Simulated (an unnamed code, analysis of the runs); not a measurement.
# From contact to tunnelling in a linear Zr-Br chain, part 3 of 5

How fast does the current decay across a gap in a linear Zr-Br chain?

unnamed code; DFT PBE, plane waves, PAW; relaxation of a chain's period (the session's first sound run).

So far, conductance of the junction (G₀): step 4 (transmission, stretch of the bond -0.2 Å) 0.935. Also slowest decay in the lead at the energy nearest the Fermi level (Å⁻¹): step 3 (the wire at its relaxed period) 0.256.

### 5. Transmission, stretch of the bond 0.3 Å

Level of this step: DFT PBE, plane waves, PAW; transmission of a junction in a chain (unnamed code).

The bond is now opened by 0.3 Å, the other bonds kept.

The cell differs from the one that the last finished run ended in (c 31.181 → 31.681 Å).

File input.yaml:

```yaml
crystal:
  lattice:
    - [7.5, 0.0, 0.0]
    - [0.0, 7.5, 0.0]
    - [0.0, 0.0, 31.6808400514]
  atoms:
    - { symbol: Zr, position: [0.5, 0.5, 0.0], spin: 1.3 }
    - { symbol: Br, position: [0.5, 0.5, 0.082544213] }
    - { symbol: Zr, position: [0.5, 0.5, 0.165088426], spin: 1.3 }
    - { symbol: Br, position: [0.5, 0.5, 0.247632639] }
    - { symbol: Zr, position: [0.5, 0.5, 0.330176851], spin: 1.3 }
    - { symbol: Br, position: [0.5, 0.5, 0.412721064] }
    - { symbol: Zr, position: [0.5, 0.5, 0.504734723], spin: 1.3 }
    - { symbol: Br, position: [0.5, 0.5, 0.587278936] }
    - { symbol: Zr, position: [0.5, 0.5, 0.669823149], spin: 1.3 }
    - { symbol: Br, position: [0.5, 0.5, 0.752367361] }
    - { symbol: Zr, position: [0.5, 0.5, 0.834911574], spin: 1.3 }
    - { symbol: Br, position: [0.5, 0.5, 0.917455787] }
magnetization:
  spin_polarized: true
kpoints:
  mp_grid: { grid: [1, 1, 4] }
scf:
  occupations: { method: fermi_dirac, width: 0.05 }
hamiltonian:
  xc: pbe
output:
  transmission:
    e_range: [-2, 2]
    de: 0.035
    kmesh: [1, 1]
    reduced_basis: true
    leads: [[10, 0]]
  dos: { projected: true, e_range: [-4, 3] }
  write_potential: true
  write_density: true
  volumetric_format: npy
```

Launch:

```console
$ dft run input.yaml --threads 4 --pin off --max-ram 8192MiB --backend cpu --events-out ev --progress --plain --runs-dir out
```

Numbers of over 12 decimals in the logs are rounded to 6 here.

The log of the run:

```text
[...]
Crystal: 12 atoms, lattice volume = 1782.047 Å³
Basis set: ecut = 420 eV, 34801 PW (Γ)
Bands: 74, of which v1, the nominal top of the filled ones, is band 57 counted from 1 (56 counted from 0)
Symmetry: 8 space group operations
[...]
k-points: 3 of 4 (time reversal used)
[...]
Starting moments: Σ|m| = 7.8 μB on 6 of 12 sites
[...]
SCF iter  15: F=-41790.438252 eV  HF=-41790.438252 eV  |F-HF|=4.55e-8  |Δ(HF+E_count)|=   3.44e-8  Δρ=8.61e-7 (↑8.61e-7 ↓2.50e-7)  dr2=5.92e-8  dr2_m=3.25e-9  M=17.999 μB ∫|m|=18.472 μB  ethr=4.01e-11  ⟨swp⟩=3.0  Hψ=1353  notcnv=0
SCF 1, on 74 bands, converged in 15 iterations: F = -41790.438252 eV; the run's SCF on all bands comes behind
[...]
SCF converged after 15 iterations
Magnetization: 17.9991 μB (65.9996 up, 48.0004 down)
Absolute magnetization: 18.4721 μB (∫|ρ↑−ρ↓|, with the PAW one-centre terms)
[...]
Per-site moments (μB) at R_I (Å): [(1.300511, 1.078716), (-0.024680, 1.078716), (1.308249, 1.078716), (-0.030254, 1.078716), (1.271688, 1.078716), (-0.025986, 1.078716), (1.351079, 1.078716), (-0.029938, 1.078716), (1.300345, 1.078716), (-0.024340, 1.078716), (1.306241, 1.078716), (-0.027832, 1.078716)]
Free energy (F): -41790.438252 eV
[...]
Internal energy: -41790.303931 eV  (E = F + TS)
E sigma→0 (E₀):  -41790.371091 eV
Entropy (-TS):   -0.134322 eV (-11.193 meV/atom)
Fermi energy:    -0.929828 eV
[...]
--- Band table (eV; the first three rows and the last of 6) ---
  k-point 0 ↑: bands = [... 53 lower, -1.7689, -1.4608, -1.4544, -1.4544, -1.4460, -1.4394, -1.4099, -1.4038, ... 13 higher]
  k-point 1 ↑: bands = [... 53 lower, -1.7729, -1.4600, -1.4496, -1.4370, -1.4370, -1.4348, -1.4148, -1.3996, ... 13 higher]
  k-point 2 ↑: bands = [... 53 lower, -1.7823, -1.4590, -1.4523, -1.4306, -1.4192, -1.4037, -1.4037, -1.3962, ... 13 higher]
  k-point 2 ↓: bands = [... 53 lower, -0.1286, -0.0370, -0.0370, 0.0187, 0.0187, 0.3982, 0.4111, 0.4465, ... 13 higher]
Bands: 80, of which v1, the nominal top of the filled ones, is band 57 counted from 1 (56 counted from 0)
[...]
SCF iter   3: F=-41790.438253 eV  HF=-41790.438253 eV  |F-HF|=5.05e-8  |Δ(HF+E_count)|=   2.63e-9  Δρ=8.25e-7 (↑8.25e-7 ↓1.11e-7)  dr2=6.01e-8  dr2_m=2.74e-9  M=17.999 μB ∫|m|=18.472 μB  ethr=1.89e-11  ⟨swp⟩=6.8  Hψ=1291  notcnv=0
SCF 2 converged in 3 iterations: F = -41790.438253 eV  dr2 = 6.01e-8
transmission: 80 of 480 steps passed
transmission: 120 of 480 steps passed
[...]
transmission: 480 of 480 steps passed
Symmetry: 4 space group operations
[...]
SCF iter   3: F=—  HF=-41790.195959 eV  |F-HF|=—  |Δ(HF+E_count)|=   5.06e-2  Δρ=9.66e-4 (↑9.66e-4 ↓2.54e-4)  dr2=2.20e-1  dr2_m=3.59e-3  M=17.999 μB ∫|m|=18.484 μB  ethr=3.83e-6  ⟨swp⟩=1.0  Hψ=1644  notcnv=0
[...]
SCF converged after 18 iterations (15 of them on 74 bands)
Magnetization: 17.9991 μB (65.9996 up, 48.0004 down)
Absolute magnetization: 18.4721 μB (∫|ρ↑−ρ↓|, with the PAW one-centre terms)
[...]
Per-site moments (μB) at R_I (Å): [(1.300449, 1.078716), (-0.024680, 1.078716), (1.308304, 1.078716), (-0.030253, 1.078716), (1.271664, 1.078716), (-0.025989, 1.078716), (1.351048, 1.078716), (-0.029938, 1.078716), (1.300390, 1.078716), (-0.024339, 1.078716), (1.306269, 1.078716), (-0.027834, 1.078716)]
Free energy (F): -41790.438253 eV
[...]
Internal energy: -41790.303924 eV  (E = F + TS)
E sigma→0 (E₀):  -41790.371089 eV
Entropy (-TS):   -0.134329 eV (-11.194 meV/atom)
Fermi energy:    -0.929835 eV
[...]
--- Band table (eV; the first three rows and the last of 6) ---
  k-point 0 ↑: bands = [... 53 lower, -1.7689, -1.4608, -1.4544, -1.4544, -1.4461, -1.4394, -1.4099, -1.4039, ... 19 higher]
  k-point 1 ↑: bands = [... 53 lower, -1.7729, -1.4601, -1.4496, -1.4370, -1.4370, -1.4349, -1.4148, -1.3996, ... 19 higher]
  k-point 2 ↑: bands = [... 53 lower, -1.7823, -1.4590, -1.4524, -1.4306, -1.4192, -1.4037, -1.4037, -1.3962, ... 19 higher]
  k-point 2 ↓: bands = [... 53 lower, -0.1286, -0.0370, -0.0370, 0.0187, 0.0187, 0.3982, 0.4110, 0.4464, ... 19 higher]
--- Transmission ---
  basis      : 497 plane waves across, 40 finite elements along
  points     : 1, standing for a mesh of 1 x 1
[...]
crystal 0  : Br1Zr1, at the sites [10, 0], period 5.2301 Å, over 31.38 Å; its Hamiltonian steps by up to 24.3 meV
[...]
filled         : 30.8 meV under the level at which it is neutral
    channels       : 2.000000e0 up, 0.000000e0 down
[...]
slowest decay  : 0.2556 /Å at (0.0000, 0.0000)
  junction   : crystal 0 to crystal 0, 2.01 to 28.46 Å
    transmission   : 1.684598e0 up, 0.000000e0 down
[...]
conductance    : 1.1605e14 S/m² at 300 K (1.1565e14 on every other energy)
[...]
resistance     : 1.5189e-3 Ω µm² beyond half of each lead's own
```

Run time: 2.6 min. Hardware: 4 threads of Intel Xeon Platinum 8488C (Sapphire Rapids), shared host; peak memory 3.3 GiB.

This step gave:

* energy at zero smearing: -41790.3711 eV
* absolute moment: 18.47 μB
* transmission at the energy nearest the Fermi level, spin up: 1.685
* step of the lead's Hamiltonian: 24.3 meV
* conductance of the lead as this run defines it: 1.023 G₀
* slowest decay in the lead at the energy nearest the Fermi level: 0.2556 Å⁻¹
* conductance of the junction: 0.8425 G₀

The transmission by energy, zero at the Fermi level:

```tsv
energy (eV)	spin up	spin down
-2.000	0	0
-1.895	0	0
-1.790	0	0
-1.685	0	0
-1.615	0	0
-1.510	0	0
-1.405	0	0
-1.300	0	0
-1.195	0	0
-1.090	0	0
-0.985	0.693	0
-0.915	0.706	0
-0.880	0.853	0
-0.810	0	0
-0.705	0	0
-0.600	0	0
-0.495	1.60	0
-0.460	1.71	0
-0.390	1.52	0
-0.285	1.62	0
-0.215	1.65	0
-0.110	1.68	0
-0.005	1.68	0
0.100	1.75	0
0.205	1.69	0
0.310	1.68	0
0.415	1.67	0.222
0.485	1.67	0.582
0.590	1.65	0.836
0.695	1.61	0.883
0.800	1.54	0.812
0.905	1.37	1.24
1.010	0.443	1.69
1.115	0	1.75
1.185	0.0909	1.74
1.290	0.602	1.74
1.395	0.725	2.53
1.500	0.784	1.78
1.605	0.822	1.80
1.710	0.849	2.27
1.780	0.863	2.33
1.815	0.870	1.78
1.885	0.881	1.75
```

Projected DOS an atom over height of the atomic layer and energy from the Fermi level. Layers: Zr Br Zr Br Zr Br Zr Br Zr Br Zr Br (hydrogen named only where alone); broadened by a Gaussian of 0.15 eV, since few k-points sample the long cell.

Ten even steps from '_' (0.00 states/eV) to '@' (4.03 states/eV), each cell a mean:
```
@@__%%__@@__@@__%%__@@__
**__##__##__##__##__**__
%%__%%__##__##__%%__%%__
**__##__##__**__##__**__
**__**__**__**__**__**__
%%__##__%%__%%__##__%%__
==__==__**__++__==__++__
%%__%%__##__%%__%%__##__
##__##__**__%%__##__##__
++__++__++__++__++__++__
--__--__--__::__--__--__
________________________
________________________
________________________
________________________
________________________
________________________
________________________
________________________
________________________
________________________
________________________
```
Columns: height of the atomic layer (Å) from 0 to 29.1 (not evenly spaced); rows upwards: energy from the Fermi level (eV) from -3.98 to 1.47.

Site moment by atom:

```tsv
atom	site moment (μB)
Zr1	1.30
Br2	-0.02
Zr3	1.31
Br4	-0.03
Zr5	1.27
Br6	-0.03
Zr7	1.35
Br8	-0.03
Zr9	1.30
Br10	-0.02
Zr11	1.31
Br12	-0.03
```

The conductance is 0.843 G₀, with 2 spin-up and 0 spin-down channels open in the lead. The conductance is 0.90 times that of the last run that gave one. The lead's Hamiltonian steps by 24.3 meV, which the program lets pass, though it counts in the error estimate.

### 6. Landauer integrals

This step: Landauer integrals over the computed T(E), interpolated linearly between its energies (analysis of the runs above).

Conductance and thermopower are moments of T(E) over the thermal window; sliding the window along E stands for a gate that leaves T(E) rigid.

This step gave:

```yaml
conductance_at_300_k_interpolated_from_t_e: 0.8430 G₀
thermopower_at_300_k: -0.5880 μV/K
lorenz_number_over_l0: 1.002
spin_polarisation_of_the_transmission: 100 %
```

T(E) held rigid; rough near sharp steps of T(E). The conductance at 300 K by shift of the leads' level:

shift of the leads' level (eV), log10 conductance at 300 K (G₀) and a bar from the least value:
```
    -1.15       -2.0 ###
    -1.00       -0.5 #####################
    -0.90       -0.5 #####################
    -0.75       -2.2 
    -0.60       -1.2 #############
    -0.45       -0.1 ##########################
    -0.30       -0.1 ###########################
    -0.20       -0.1 ###########################
    -0.05       -0.1 ###########################
     0.10       -0.1 ###########################
     0.20       -0.1 ###########################
     0.35       -0.1 ###########################
     0.45        0.0 ############################
     0.60        0.1 #############################
     0.75        0.1 #############################
     0.85        0.0 #############################
     1.00        0.0 #############################
     1.15        0.0 ###########################
     1.25        0.0 ############################
     1.40        0.2 ##############################
     1.50        0.1 #############################
     1.65        0.2 ##############################
```

T(E) held rigid; rough near sharp steps of T(E). Thermopower at 300 K against shift of the leads' level:

shift of the leads' level (eV), thermopower at 300 K (μV/K) and a bar from the least value:
```
    -1.15       -368 
    -1.00        -34 #############
    -0.90         40 ################
    -0.75        393 ##############################
    -0.60       -275 ####
    -0.45        -13 ##############
    -0.30         -3 ##############
    -0.20         -1 ##############
    -0.05          0 ##############
     0.10          0 ##############
     0.20          0 ###############
     0.35         -7 ##############
     0.45        -15 ##############
     0.60         -3 ##############
     0.75          6 ###############
     0.85         -6 ##############
     1.00         21 ###############
     1.15         -8 ##############
     1.25        -13 ##############
     1.40         -5 ##############
     1.50          6 ###############
     1.65         -9 ##############
```

The two levels move by half the bias each and T(E) is held rigid. Current from the zero-bias T(E) against bias:

```tsv
bias (V)	current from the zero-bias T(E) (μA)
0.000	0
0.100	6.53
0.200	13.1
0.300	19.6
0.400	26.1
0.500	32.6
0.600	39.0
0.700	45.3
0.800	51.8
0.900	58.5
1.000	65.4
1.100	71.7
1.200	77.1
1.300	82.0
1.400	86.9
1.500	91.7
1.600	96.3
1.700	101
1.800	106
1.900	112
2.000	118
```

By hand, Mott's formula: S = −(π²k²T/3e) d ln T/dE, and π²k²T/3e = 7.33 μV/K × eV at 300 K. The computed T is 1.68 at -0.075 eV and 1.69 at +0.065 eV (both spins added), so d ln T/dE ≈ 0.0303 per eV and S ≈ -0.222 μV/K, against -0.588 from the integrals.

The thermopower is -0.588 μV/K. The Lorenz ratio is 1.00, where the Wiedemann-Franz law gives 1. Moving the level by up to 0.1 eV either way gives -0.99 to -0.062 μV/K.

### 7. Transmission, stretch of the bond 0.7 Å

This step: DFT PBE, plane waves, PAW; transmission of a junction in a chain (unnamed code).

The bond is now opened by 0.7 Å, the other bonds kept.

The cell differs from the one that the last finished run ended in (c 31.681 → 32.081 Å).

input.yaml, the sections that differ from step 5:

```yaml
crystal:
  lattice:
    - [7.5, 0.0, 0.0]
    - [0.0, 7.5, 0.0]
    - [0.0, 0.0, 32.0808400514]
  atoms:
    - { symbol: Zr, position: [0.5, 0.5, 0.0], spin: 1.3 }
    - { symbol: Br, position: [0.5, 0.5, 0.08151501] }
    - { symbol: Zr, position: [0.5, 0.5, 0.16303002], spin: 1.3 }
    - { symbol: Br, position: [0.5, 0.5, 0.244545031] }
    - { symbol: Zr, position: [0.5, 0.5, 0.326060041], spin: 1.3 }
    - { symbol: Br, position: [0.5, 0.5, 0.407575051] }
    - { symbol: Zr, position: [0.5, 0.5, 0.510909939], spin: 1.3 }
    - { symbol: Br, position: [0.5, 0.5, 0.592424949] }
    - { symbol: Zr, position: [0.5, 0.5, 0.673939959], spin: 1.3 }
    - { symbol: Br, position: [0.5, 0.5, 0.755454969] }
    - { symbol: Zr, position: [0.5, 0.5, 0.83696998], spin: 1.3 }
    - { symbol: Br, position: [0.5, 0.5, 0.91848499] }
# magnetization, kpoints, scf, hamiltonian, output: as in step 5
```

The log of the run:

```text
[...]
Crystal: 12 atoms, lattice volume = 1804.547 Å³
Basis set: ecut = 420 eV, 35395 PW (Γ)
Bands: 74, of which v1, the nominal top of the filled ones, is band 57 counted from 1 (56 counted from 0)
Symmetry: 8 space group operations
[...]
k-points: 3 of 4 (time reversal used)
[...]
Starting moments: Σ|m| = 7.8 μB on 6 of 12 sites
[...]
filled         : 28.7 meV under the level at which it is neutral
    channels       : 2.000000e0 up, 0.000000e0 down
[...]
slowest decay  : 0.2554 /Å at (0.0000, 0.0000)
  junction   : crystal 0 to crystal 0, 2.01 to 28.86 Å
    transmission   : 8.632270e-1 up, 0.000000e0 down
[...]
conductance    : 5.9385e13 S/m² at 300 K (5.9196e13 on every other energy)
[...]
resistance     : 9.7676e-3 Ω µm² beyond half of each lead's own
[key lines of the parts left out:]
SCF converged after 19 iterations (16 of them on 74 bands)
Magnetization: 17.9993 μB (65.9997 up, 48.0003 down)
Free energy (F): -41790.107693 eV
Fermi energy:    -0.986653 eV
```

The job ended after 2.7 min (4 threads; peak memory 3.4 GiB; 9.7 min of CPU time).

Table of transmission by energy, zero at the Fermi level:

```tsv
energy (eV)	spin up	spin down
-2.00	0	0
-1.90	0	0
-1.79	0	0
-1.69	0	0
-1.58	0	0
-1.48	0	0
-1.37	0	0
-1.23	0	0
-1.12	0	0
-1.02	0.178	0
-0.98	0.455	0
-0.92	0.319	0
-0.81	0	0
-0.70	0	0
-0.60	0	0
-0.49	0.477	0
-0.39	0.599	0
-0.28	0.735	0
-0.18	0.812	0
-0.07	0.851	0
-0.01	0.863	0
0.07	0.868	0
0.10	0.869	0
0.17	0.868	0
0.28	0.862	0
0.38	0.852	0
0.48	0.839	0.170
0.59	0.819	0.481
0.69	0.787	0.608
0.80	0.731	0.838
0.91	0.607	0.265
1.01	0.170	0.795
1.11	0	0.967
1.22	0.0962	0.936
1.36	0.290	0.920
1.47	0.380	0.971
1.57	0.449	1.07
1.68	0.507	1.24
1.78	0.557	1.18
1.89	0.599	1.06
1.99	0.636	1.00
```

The conductance is 0.431 G₀, with 2 spin-up and 0 spin-down channels open in the lead. The conductance is 0.51 times that of the last run that gave one. The lead's Hamiltonian steps by 62.2 meV, which the program calls too much for a lead.

### 8. Transmission, stretch of the bond 1.2 Å

The bond is now opened by 1.2 Å, the other bonds kept.

The cell differs from the one that the last finished run ended in (c 32.081 → 32.581 Å).

input.yaml, the sections that differ from step 7:

```yaml
crystal:
  lattice:
    - [7.5, 0.0, 0.0]
    - [0.0, 7.5, 0.0]
    - [0.0, 0.0, 32.5808400514]
  atoms:
    - { symbol: Zr, position: [0.5, 0.5, 0.0], spin: 1.3 }
    - { symbol: Br, position: [0.5, 0.5, 0.080264045] }
    - { symbol: Zr, position: [0.5, 0.5, 0.16052809], spin: 1.3 }
    - { symbol: Br, position: [0.5, 0.5, 0.240792134] }
    - { symbol: Zr, position: [0.5, 0.5, 0.321056179], spin: 1.3 }
    - { symbol: Br, position: [0.5, 0.5, 0.401320224] }
    - { symbol: Zr, position: [0.5, 0.5, 0.518415731], spin: 1.3 }
    - { symbol: Br, position: [0.5, 0.5, 0.598679776] }
    - { symbol: Zr, position: [0.5, 0.5, 0.678943821], spin: 1.3 }
    - { symbol: Br, position: [0.5, 0.5, 0.759207866] }
    - { symbol: Zr, position: [0.5, 0.5, 0.83947191], spin: 1.3 }
    - { symbol: Br, position: [0.5, 0.5, 0.919735955] }
# magnetization, kpoints, scf, hamiltonian, output: as in step 7
```

The log of the run:

```text
[...]
Crystal: 12 atoms, lattice volume = 1832.672 Å³
Basis set: ecut = 420 eV, 35805 PW (Γ)
Bands: 74, of which v1, the nominal top of the filled ones, is band 57 counted from 1 (56 counted from 0)
Symmetry: 8 space group operations
[...]
k-points: 3 of 4 (time reversal used)
[...]
Starting moments: Σ|m| = 7.8 μB on 6 of 12 sites
[...]
filled         : 28.9 meV under the level at which it is neutral
    channels       : 2.000000e0 up, 0.000000e0 down
[...]
slowest decay  : 0.2552 /Å at (0.0000, 0.0000)
  junction   : crystal 0 to crystal 0, 3.22 to 30.58 Å
    transmission   : 2.592633e-1 up, 0.000000e0 down
[...]
conductance    : 1.7832e13 S/m² at 300 K (1.7772e13 on every other energy)
[...]
resistance     : 4.9013e-2 Ω µm² beyond half of each lead's own
[key lines of the parts left out:]
SCF converged after 19 iterations (16 of them on 74 bands)
Magnetization: 17.9994 μB (65.9997 up, 48.0003 down)
Free energy (F): -41789.835013 eV
Fermi energy:    -1.045342 eV
```

Run time: 2.8 min. Hardware: 4 threads; peak memory 3.4 GiB.

Table of transmission by energy, zero at the Fermi level:

```tsv
energy (eV)	spin up	spin down
-2.000	0	0
-1.790	0	0
-1.615	0	0
-1.405	0	0
-1.195	0	0
-0.985	0.125	0
-0.950	0.411	0
-0.810	0	0
-0.600	0	0
-0.390	0.153	0
-0.215	0.222	0
-0.005	0.259	0
0.170	0.266	0
0.205	0.266	0
0.415	0.261	0.00603
0.590	0.256	0.257
0.800	0.241	0.825
1.010	0.0786	0.217
1.185	0.00415	0.295
1.395	0.138	0.278
1.605	0.242	0.372
1.815	0.334	0.452
```

The conductance is 0.129 G₀, with 2 spin-up and 0 spin-down channels open in the lead. The conductance is 0.30 times that of the last run that gave one. The lead's Hamiltonian steps by 88.7 meV, which the program calls too much for a lead.

(Continued in part 4 of 5.)

[Logs are printed without paths, hosts, clocks, repeated set-up lines and the standing remarks that a program may print on its own settings, such as how far it seeks lower states.]

[Hosts, paths, dates, database ids (printed as entryN), source tags and the programs' standing remarks are cut or masked in the printed files.]
